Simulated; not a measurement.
# Calculated records

```xyz
6
Lattice="2.074 2.074 0.000 -2.074 2.074 0.000 2.074 0.000 6.230" Properties=species:S:1:pos:R:3 pbc="T T T" subject="Lattice dynamics of (MgO)1(LiF)2 [001] superlattice, started as rocksalt type" method="DFT PBE, scalar-relativistic, plane waves, PAW" program="unnamed code" settings_of_one_run="cutoff 420 eV, 8×8×8 k-mesh, fixed occupations" cost="4 runs, 3.5 min in all on 8 threads of Arm Neoverse V2, shared host (the runs of this entry)" notes="The structure was built from a prototype and need not be the compound’s stable phase. The program’s warnings: symmetry narrowed by fft grid. The starting cell was built on a prototype and not taken from a measurement, so the phase need not exist. With the macroscopic field of the longitudinal modes the top of the zone-centre spectrum lies at 672 cm⁻¹, against 504 cm⁻¹ without it. These are harmonic frequencies at zero temperature: anharmonic shifts, linewidths and thermal expansion are left out." space_group_after_relaxation_within_0p01_a="I4/mmm" volume_per_atom="8.93 Å³" gap_on_the_k_mesh="5.49 eV" highest_optical_mode_at_the_zone_centre_no_lo_to_term="504 cm⁻¹" top_of_the_zone_centre_spectrum_with_the_field="672 cm⁻¹" lowest_optical_zone_centre_mode="207 cm⁻¹" mean_high_frequency_dielectric_constant="2.44" mean_static_dielectric_constant="11.5" largest_born_charge_third_of_the_trace="1.90 e" imaginary_modes_at_gamma_the_only_wavevector_solved="none"
F     2.074    2.074    2.126
F     0.000    2.074    4.104
Li    0.000    2.074    2.065
Li    2.074    2.074    4.165
Mg    0.000    0.000    0.000
O     0.000    2.074    0.000
```

[Logs are printed without paths, hosts, clocks, repeated set-up lines and the standing remarks that a program may print on its own settings, such as how far it seeks lower states.]

[Hosts, paths, dates, database ids (printed as entryN), source tags and the programs' standing remarks are cut or masked in the printed files.]
